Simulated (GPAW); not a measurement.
```
! title: Work function of V2N(OH)2 MXene monolayer at several levels
! method: GPAW, PAW setups; slab in vacuum (and 2 further levels or steps)
! program: GPAW 26.7.0
! settings of one run: mode pw, cutoff 500 eV, PBE, k mesh (12, 12), fermi-dirac smearing, smearing width 0.05 eV, nbands 160, dipole on, probe 5.8 Å, vac 8 Å, collinear spin, starting moments 0 0 2 0 2 0 0 μB
! cost: 9 runs, 2 h in all on 1 thread of Arm Neoverse V1, shared host (the runs of this entry)
! notes: One magnetic start was tried; another order may lie lower. The layer’s cell and atoms come from the relaxation; spin-orbit coupling and temperature are left out.
! work function, upper and lower face: 2.180 and 2.186 eV
! dipole along the normal: 1.7e-4 e Å, near the numerical noise
CELL_PARAMETERS angstrom
3.00735 0.00000 0.00000
-1.50368 2.60445 0.00000
0.00000 0.00000 22.40890
ATOMIC_POSITIONS crystal
H 0.33334 0.66667 0.35700
O 0.33334 0.66667 0.40053
V 0.66667 0.33333 0.45633
N 0.00000 0.00000 0.50000
V 0.33334 0.66667 0.54367
O 0.66667 0.33333 0.59947
H 0.66667 0.33333 0.64300
```

[Logs are printed without paths, hosts, clocks, repeated set-up lines and the standing remarks that a program may print on its own settings, such as how far it seeks lower states.]

[Hosts, paths, dates, database ids (printed as entryN), source tags and the programs' standing remarks are cut or masked in the printed files.]
